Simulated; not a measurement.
**Mo/MgO/NbN: the effect of an inserted layer**

The clean Mo/MgO/NbN junction against two with a changed interface. The lower electrode is Mo bcc(001), the upper one NbN rock salt(001); the barrier is MgO rock salt(001) (non-polar). In the first transport cell, after relaxation, the nearest pair of electrode and barrier is Mo–O at 2.24 Å, along the normal, at the lower face and N–Mg at 2.12 Å, along the normal, at the upper one. Added layers are forced onto the same net, whatever their own spacing. All share a net of side 3.078 Å, which strains the lower electrode by -2.3 %, the upper one by -1.5 % and the barrier by +2.4 %, against typed lattice constants near PBE's. The first steps treat the bulk electrodes alone.

Program: an electronic-structure code. Level of theory: PBE DFT, plane waves, PAW files, in the first sound run; inputs show where later runs differ. Results are calculated unless marked as measured.

## Step 1: Starting point

Symmetry: I4/mmm, No. 139, tetragonal system. Conventional cell: a = 3.078 Å, b = 3.078 Å, c = 3.200 Å, α = 90.00°, β = 90.00°, γ = 90.00°. Nearest to Mo lie 8 Mo at 2.70 Å.

Structure file:

```cif
data_structure
_symmetry_space_group_name_H-M 'I4/mmm'
_symmetry_Int_Tables_number 139
_cell_length_a 3.0780
_cell_length_b 3.0780
_cell_length_c 3.2004
_cell_angle_alpha 90.000
_cell_angle_beta 90.000
_cell_angle_gamma 90.000
_cell_volume 30.32
loop_
_atom_site_label
_atom_site_type_symbol
_atom_site_symmetry_multiplicity
_atom_site_Wyckoff_symbol
_atom_site_fract_x
_atom_site_fract_y
_atom_site_fract_z
_atom_site_occupancy
Mo1 Mo 2 a 0.00000 0.00000 0.00000 1
```

## Step 2: The strained electrode, 2 atoms, electrode Mo bcc(001)

The electrode is held to the junction's net and relaxed along the normal; its spacing is used for the ideal lead layers.

The input, input.yaml:

```yaml
crystal:
  lattice:
    - [3.078, 0.0, 0.0]
    - [0.0, 3.078, 0.0]
    - [0.0, 0.0, 3.2004]
  atoms:
    - { symbol: Mo, position: [0.0, 0.0, 0.0] }
    - { symbol: Mo, position: [0.5, 0.5, 0.5] }
kpoints:
  mp_grid: { grid: [12, 12, 10] }
scf:
  occupations: { method: fermi_dirac, width: 0.1 }
  max_iter: 150
hamiltonian:
  xc: pbe
relax:
  f_tol: 0.01
  max_steps: 40
  cell: { fix: [a, b, angles] }
```

Launch:

```
$ dft run input.yaml --threads 4 --pin off --max-ram 12288MiB --backend cpu --events-out ev --progress --plain --runs-dir out
```

Numbers of over 12 decimals in the logs are rounded to 6 here.

Output:

```text
Engine: dft, aarch64-unknown-linux-gnu
Pseudopotentials: kind: paw
Pseudopotential: Mo, paw, valence charge 14, recommended cutoff 420 eV (normal), Mo.paw
Functional definition: PBE
  parameter kappa = 0.804
  parameter beta = 0.066725
  exchange = pbe_x(kappa = kappa, mu = beta*pi^2/3)
  correlation = pbe_c(beta = beta)
Crystal: 2 atoms, lattice volume = 30.321 Å³
Basis set: ecut = 420 eV, 603 PW (Γ), exchange–correlation on 48×48×48 points (8 copies of the dense FFT grid, shifted against one another)
Bands: 18, of which v1, the nominal top of the filled ones, is band 14 counted from 1 (13 counted from 0)
Symmetry: 32 space group operations
Space group: I4/mmm (ITA 139), of the structure as read, at distance tolerance 3.1e-5 Å
k-points: 168 of 1440
Non-local potential: Mo, projectors of the file, l = 0: 3, l = 1: 2, l = 2: 2, l = 3: 1
PAW form: soft (Blöchl's): semilocal exchange-correlation on the pseudo side does not see the compensation charge
PAW one-centre angular grid: Mo, 590 points (default); XC on 64 Gauss nodes
Initial density: superposition of atomic densities (neutral atoms: chi_scale 0, normalization atom), corrected by the library's trained network
Initial wavefunctions: pseudopotential atomic-orbital guess
Functional: x = pbe(κ = 0.804, μ = 0.219515), c = pbe(β = 0.066725)
SCF iter   1: F=—  HF=-9911.991142 eV  |F-HF|=—  |Δ(HF+E_count)|=         —  Δρ=3.26e-3  dr2=1.36e-3  ethr=1.77e-3  ⟨swp⟩=5.1  Hψ=13451  notcnv=0
preconditioner: auto → none  [metal: Δε(μ)=0.056 eV  Ē_g=4.784 eV  σ=0.100 eV  W_gap=0.14  n_scr=6 (ndim 8)  ℏωp=23.4 eV  f_vac=0.000  D(μ)=1.19/eV (n_scr^D=6)  sad-step TF]
SCF iter   2: F=—  HF=-9911.990896 eV  |F-HF|=—  |Δ(HF+E_count)|=   2.46e-4  Δρ=1.93e-3  dr2=4.88e-4  ethr=4.84e-6  ⟨swp⟩=2.1  Hψ=5691  notcnv=0
SCF iter   3: F=—  HF=-9911.990875 eV  |F-HF|=—  |Δ(HF+E_count)|=   2.14e-5  Δρ=3.44e-4  dr2=2.67e-5  ethr=1.74e-6  ⟨swp⟩=1.1  Hψ=3312  notcnv=0
SCF iter   4: F=—  HF=-9911.990863 eV  |F-HF|=—  |Δ(HF+E_count)|=   1.10e-5  Δρ=1.15e-4  dr2=1.14e-6  ethr=9.53e-8  ⟨swp⟩=2.2  Hψ=5198  notcnv=0
SCF iter   5: F=—  HF=-9911.990864 eV  |F-HF|=—  |Δ(HF+E_count)|=   6.71e-7  Δρ=2.48e-5  dr2=1.29e-7  ethr=4.07e-9  ⟨swp⟩=2.0  Hψ=5395  notcnv=0
SCF iter   6: F=-9911.990864 eV  HF=-9911.990864 eV  |F-HF|=8.91e-9  |Δ(HF+E_count)|=   4.95e-8  Δρ=7.93e-6  dr2=1.06e-8  ethr=3.57e-10  ⟨swp⟩=4.0  Hψ=9381  notcnv=0
SCF 1 converged in 6 iterations: F = -9911.990864 eV  dr2 = 1.06e-8
  greatest PAW one-centre occupation: 0.998 electrons in one spin orbital (limit 2), on the Mo atom at site 1 (counted from 0), in its partial waves of l = 0
relax step   1: F+E_penalty+E_count = -9911.99086409 eV  Δ(F+E_penalty+E_count) = +0.000e0 eV  max|allowed force component| = 1.528e-30 eV/Å  Δτ_max = 0.0000 Å  P = +11.734 GPa  Ω = 30.321 Å³  fix = [a, b, alpha, beta, gamma]  reactions: a +16.048, b +16.048 GPa  (6 SCF iters, dr2 threshold 1.00e-7 eV, accepted)
Crystal: 2 atoms, lattice volume = 30.913 Å³
Basis set: ecut = 420 eV, 611 PW (Γ), exchange–correlation on 48×48×48 points (8 copies of the dense FFT grid, shifted against one another)
Initial density: handed on by an earlier stage of this run
Initial wavefunctions: those handed on with the density
iter 1 solved again at ethr=1.95e-6 eV; its pass at ethr=3.10e-3 eV (dr2=5.47e-4 eV) is discarded
SCF iter   1: F=—  HF=-9911.985380 eV  |F-HF|=—  |Δ(HF+E_count)|=         —  Δρ=2.37e-3  dr2=5.80e-4  ethr=1.95e-6  ⟨swp⟩=2.1  Hψ=19454  notcnv=0
preconditioner: auto → none  [metal: Δε(μ)=0.018 eV  Ē_g=4.667 eV  σ=0.100 eV  W_gap=0.05  n_scr=6 (ndim 8)  ℏωp=23.1 eV  f_vac=0.000  D(μ)=1.33/eV (n_scr^D=6)]
SCF iter   2: F=—  HF=-9911.985488 eV  |F-HF|=—  |Δ(HF+E_count)|=   1.08e-4  Δρ=1.19e-3  dr2=1.40e-4  ethr=1.95e-6  ⟨swp⟩=1.0  Hψ=3024  notcnv=0
SCF iter   3: F=—  HF=-9911.985531 eV  |F-HF|=—  |Δ(HF+E_count)|=   4.34e-5  Δρ=7.16e-5  dr2=1.38e-6  ethr=5.01e-7  ⟨swp⟩=1.0  Hψ=3024  notcnv=0
iter 4 did not close the SCF: its close was put off for the readings that it lacked (scf_convergence_deferred on its scf_iter line)
SCF iter   4: F=-9911.985531 eV  HF=-9911.985531 eV  |F-HF|=9.70e-9  |Δ(HF+E_count)|=   3.35e-7  Δρ=2.02e-5  dr2=2.94e-8  ethr=4.94e-9  ⟨swp⟩=2.0  Hψ=5256  notcnv=0
iter 5 did not close the SCF: its close was put off for the readings that it lacked (scf_convergence_deferred on its scf_iter line)
SCF iter   5: F=-9911.985531 eV  HF=-9911.985531 eV  |F-HF|=7.39e-10  |Δ(HF+E_count)|=   1.21e-8  Δρ=2.28e-6  dr2=9.57e-10  ethr=1.05e-10  ⟨swp⟩=2.6  Hψ=5586  notcnv=0
SCF iter   6: F=-9911.985531 eV  HF=-9911.985531 eV  |F-HF|=3.64e-12  |Δ(HF+E_count)|=  3.66e-10  Δρ=1.88e-7  dr2=2.60e-12  ethr=3.42e-12  ⟨swp⟩=1.0  Hψ=9031  notcnv=0
SCF 2 converged in 6 iterations: F = -9911.985531 eV  dr2 = 2.60e-12
relax step   2: F+E_penalty+E_count = -9911.98553113 eV  Δ(F+E_penalty+E_count) = +5.333e-3 eV  max|allowed force component| = 1.578e-30 eV/Å  Δτ_max = 0.0000 Å  P = +6.282 GPa  Ω = 30.913 Å³  energy of the carried Pulay correction = -1.899e-4 eV  fix = [a, b, alpha, beta, gamma]  (6 SCF iters, dr2 threshold 2.00e-7 eV, rejected (line search))
Crystal: 2 atoms, lattice volume = 30.531 Å³
iter 1 solved again at ethr=8.80e-7 eV; its pass at ethr=3.10e-3 eV (dr2=2.47e-4 eV) is discarded
SCF iter   1: F=—  HF=-9911.992639 eV  |F-HF|=—  |Δ(HF+E_count)|=         —  Δρ=1.53e-3  dr2=2.35e-4  ethr=8.80e-7  ⟨swp⟩=2.2  Hψ=19328  notcnv=0
preconditioner: auto → none  [metal: Δε(μ)=0.047 eV  Ē_g=4.740 eV  σ=0.100 eV  W_gap=0.12  n_scr=6 (ndim 8)  ℏωp=23.3 eV  f_vac=0.000  D(μ)=1.23/eV (n_scr^D=6)]
SCF iter   2: F=—  HF=-9911.992682 eV  |F-HF|=—  |Δ(HF+E_count)|=   4.34e-5  Δρ=7.69e-4  dr2=5.68e-5  ethr=8.39e-7  ⟨swp⟩=1.0  Hψ=3024  notcnv=0
SCF iter   3: F=—  HF=-9911.992702 eV  |F-HF|=—  |Δ(HF+E_count)|=   1.91e-5  Δρ=4.28e-5  dr2=4.69e-7  ethr=2.03e-7  ⟨swp⟩=1.0  Hψ=3024  notcnv=0
SCF iter   4: F=—  HF=-9911.992702 eV  |F-HF|=—  |Δ(HF+E_count)|=   5.51e-7  Δρ=1.36e-5  dr2=1.26e-8  ethr=1.67e-9  ⟨swp⟩=2.0  Hψ=5165  notcnv=0
SCF iter   5: F=—  HF=-9911.992702 eV  |F-HF|=—  |Δ(HF+E_count)|=   4.76e-9  Δρ=1.70e-6  dr2=3.68e-10  ethr=4.49e-11  ⟨swp⟩=2.6  Hψ=5549  notcnv=0
SCF iter   6: F=-9911.992702 eV  HF=-9911.992702 eV  |F-HF|=3.64e-12  |Δ(HF+E_count)|=  1.69e-10  Δρ=1.49e-7  dr2=1.86e-12  ethr=1.00e-12  ⟨swp⟩=5.8  Hψ=13461  notcnv=0
SCF 3 converged in 6 iterations: F = -9911.992702 eV  dr2 = 1.86e-12
relax step   3: F+E_penalty+E_count = -9911.99270210 eV  Δ(F+E_penalty+E_count) = -1.838e-3 eV  max|allowed force component| = 1.676e-29 eV/Å  Δτ_max = 0.0000 Å  P = +9.723 GPa  Ω = 30.531 Å³  energy of the carried Pulay correction = -6.783e-5 eV  fix = [a, b, alpha, beta, gamma]  reactions: a +14.669, b +14.669 GPa  (6 SCF iters, accepted)
[...]
relax step   4: F+E_penalty+E_count = -9911.99271145 eV  Δ(F+E_penalty+E_count) = -9.347e-6 eV  max|allowed force component| = 2.919e-29 eV/Å  Δτ_max = 0.0000 Å  P = +9.825 GPa  Ω = 30.520 Å³  energy of the carried Pulay correction = -6.435e-5 eV  fix = [a, b, alpha, beta, gamma]  reactions: a +14.740, b +14.740 GPa  (6 SCF iters, dr2 threshold 7.12e-8 eV, accepted)
Initial wavefunctions: pseudopotential atomic-orbital guess (no wavefunctions were taken with the density)
iter 1 solved again at ethr=4.93e-8 eV; its pass at ethr=3.10e-3 eV (dr2=1.38e-5 eV) is discarded
SCF iter   1: F=—  HF=-9911.992766 eV  |F-HF|=—  |Δ(HF+E_count)|=         —  Δρ=1.09e-4  dr2=9.00e-8  ethr=4.93e-8  ⟨swp⟩=3.2  Hψ=21642  notcnv=0
SCF iter   2: F=—  HF=-9911.992772 eV  |F-HF|=—  |Δ(HF+E_count)|=   6.03e-6  Δρ=5.45e-5  dr2=2.12e-8  ethr=3.21e-10  ⟨swp⟩=2.2  Hψ=4421  notcnv=0
SCF iter   3: F=—  HF=-9911.992774 eV  |F-HF|=—  |Δ(HF+E_count)|=   1.48e-6  Δρ=2.13e-6  dr2=4.45e-10  ethr=7.56e-11  ⟨swp⟩=1.0  Hψ=3043  notcnv=0
iter 4 did not close the SCF: its close was put off for the readings that it lacked (scf_convergence_deferred on its scf_iter line)
SCF iter   4: F=-9911.992774 eV  HF=-9911.992774 eV  |F-HF|=3.46e-11  |Δ(HF+E_count)|=   1.39e-9  Δρ=3.11e-7  dr2=2.76e-12  ethr=1.59e-12  ⟨swp⟩=2.0  Hψ=5049  notcnv=0
iter 5 did not close the SCF: its close was put off for the readings that it lacked (scf_convergence_deferred on its scf_iter line)
SCF iter   5: F=-9911.992774 eV  HF=-9911.992774 eV  |F-HF|=0.00e0  |Δ(HF+E_count)|=  3.27e-11  Δρ=4.26e-8  dr2=1.41e-13  ethr=1.00e-12  ⟨swp⟩=1.0  Hψ=3024  notcnv=0
iter 6 did not close the SCF: its close was put off for the readings that it lacked (scf_convergence_deferred on its scf_iter line)
SCF iter   6: F=-9911.992774 eV  HF=-9911.992774 eV  |F-HF|=3.64e-12  |Δ(HF+E_count)|=  1.82e-12  Δρ=2.13e-9  dr2=3.29e-16  ethr=1.00e-12  ⟨swp⟩=1.0  Hψ=3024  notcnv=0
iter 7 did not close the SCF: its close was put off for the readings that it lacked (scf_convergence_deferred on its scf_iter line)
SCF iter   7: F=-9911.992774 eV  HF=-9911.992774 eV  |F-HF|=1.82e-12  |Δ(HF+E_count)|=  1.82e-12  Δρ=3.85e-10  dr2=1.32e-17  ethr=1.00e-12  ⟨swp⟩=1.0  Hψ=3024  notcnv=0
SCF iter   8: F=-9911.992774 eV  HF=-9911.992774 eV  |F-HF|=1.82e-12  |Δ(HF+E_count)|=  1.82e-12  Δρ=3.68e-11  dr2=3.12e-19  ethr=1.00e-12  ⟨swp⟩=1.1  Hψ=6769  notcnv=0
SCF 5 converged in 8 iterations: F = -9911.992774 eV  dr2 = 3.12e-19
relax step   5: F+E_penalty+E_count = -9911.99277368 eV  Δ(F+E_penalty+E_count) = -6.223e-5 eV  max|allowed force component| = 1.992e-29 eV/Å  Δτ_max = 0.0000 Å  P = +9.824 GPa  Ω = 30.520 Å³  fix = [a, b, alpha, beta, gamma]  reactions: a +14.738, b +14.738 GPa  stress off target by 5.96e-3 GPa on what of the cell is left free  SCF on the basis re-selected at this cell (its energy is not comparable with the rows above)  (8 SCF iters)
basis re-selected at this cell: Δ(F+E_penalty+E_count) = -6.223e-5 eV, ΔP = -0.001 GPa vs the last step (what re-selecting the basis moved, of the pressure what is left beyond the Pulay correction that the steps carried, after the strain that the cell walked since its last selection, with what the two solves' SCF thresholds leave and, on support functions, any second-order correction that the steps lacked; it is no m [...]
SCF converged after 8 iterations
Free energy (F): -9911.992774 eV
Harris-Foulkes:  -9911.992774 eV  (|F-HF|=1.82e-12)
Internal energy: -9911.951144 eV  (E = F + TS)
E sigma→0 (E₀):  -9911.971959 eV
Entropy (-TS):   -0.041630 eV (-20.815 meV/atom)
Fermi energy:    21.709407 eV
--- Per-component energies (eV) ---
  E_band       = -93.575469
  E_kinetic    = 884.445287
  E_local      = -1533.367893  (includes V_loc(G=0)·N_el)
  E_nonlocal   = 285.603178
  E_hartree    = 508.668561
  E_xc         = -368.024243
  E_vxc        = -459.437135  (∫ρ·V_xc dr)
  E_paw        = -6402.708605  (= ΣΔE_a)
  E_vpaw       = -288.156116  (= ΣTr[D̂ρ^β])
  E_aug_tail   = 0.000088  (compensation charges beyond the density's cutoff)
  E_ewald      = -3286.567517
  E_smearing   = -0.041630  (= −TS)
  E_closure    = 0.000000  (closes the sum)
  Σ components = -9911.992774   (vs F -9911.992774, Δ=0.00e0)
--- Forces (eV/Å), atoms counted from 1 ---
  atom   1  Mo    -0.00000000    -0.00000000    -0.00000000
  atom   2  Mo    -0.00000000    -0.00000000    -0.00000000
  max |Σ_I F_I| component: 7.30e-29 eV/Å
--- Stress (GPa, compression-positive) ---
       14.738369      -0.000000       0.000000
       -0.000000      14.738369      -0.000000
        0.000000      -0.000000      -0.005958
  P = ⅓ Tr σ = 9.8236 GPa (98.236 kbar)
--- Band table (eV; the first three rows and the last of 168) ---
  k-point 0: bands = [... 10 lower, 16.1457, 20.1398, 20.1398, 20.6602, 23.0462, 23.7180, 25.7137, 25.8796]
  k-point 1: bands = [... 10 lower, 16.2582, 20.1552, 20.1552, 20.7524, 22.7532, 23.7786, 25.3196, 25.3196]
  k-point 2: bands = [... 10 lower, 16.6929, 20.2230, 20.2230, 21.0257, 21.9828, 23.9374, 24.1874, 24.1874]
  k-point 167: bands = [... 10 lower, 19.1138, 19.1138, 19.1138, 19.1138, 24.0225, 24.0225, 24.4285, 24.4285]
--- Relaxed structure (4 steps of the walk, 3 accepted, 1 SCFs on fresh bases) ---
  F+E_penalty+E_count = -9911.99277368 eV   max|allowed force component| = 1.992e-29 eV/Å   (the final SCF, on the basis selected at the relaxed cell)
  cell:  # Å, volume = 30.5202 Å³
    - [3.078, 0, 0.0]
    - [0, 3.078, 0.0]
    - [0.0, 0.0, 3.221443]
  atoms:
    - { symbol: Mo, position: [0.0, 0.0, 0.0] }
    - { symbol: Mo, position: [0.500000, 0.500000, 0.5] }
```

It took 6.6 s on 4 threads of Arm Neoverse V1, shared host; peak memory 0.39 GiB.

The steps of the relaxation:

```csv
step,energy less that of the first step (eV),largest force component (eV/Å),pressure (GPa),volume (Å³)
1,0.0000,0.0000,11.73,30.32
2,0.0053,0.0000,6.28,30.91
3,-0.0018,0.0000,9.72,30.53
4,-0.0018,0.0000,9.82,30.52
5*,-0.0019,0.0000,9.82,30.52
```

Relaxation steps marked * repeat the geometry before them on a plane-wave basis chosen anew for their cell, so energy and pressure can jump there. Relaxation step 2 was tried and not accepted.

The run keeps the 32 symmetry operations that it works with, so distortions that break them were not tested.

| conventional cell, symmetrised | before | after | change |
| --- | --- | --- | --- |
| a (Å) | 3.078 | 3.078 | +0.0 % |
| b (Å) | 3.078 | 3.078 | +0.0 % |
| c (Å) | 3.200 | 3.221 | +0.7 % |
| volume (Å³/atom) | 15.16 | 15.26 | +0.7 % |

The relaxed structure:

```xyz
2
Lattice="3.0780 0.0000 0.0000 0.0000 3.0780 0.0000 0.0000 0.0000 3.2214" Properties=species:S:1:pos:R:3 pbc="T T T"
Mo    0.0000    0.0000    0.0000
Mo    1.5390    1.5390    1.6107
```

This step gave:

* free energy: -9911.9928 eV
* Fermi energy: 21.71 eV
* pressure: 9.824 GPa

The cell grew by 0.7 % in volume.

[end of part 1 of 7]

[Logs are printed without paths, hosts, clocks, repeated set-up lines and the standing remarks that a program may print on its own settings, such as how far it seeks lower states.]

[Hosts, paths, dates, database ids (printed as entryN), source tags and the programs' standing remarks are cut or masked in the printed files.]
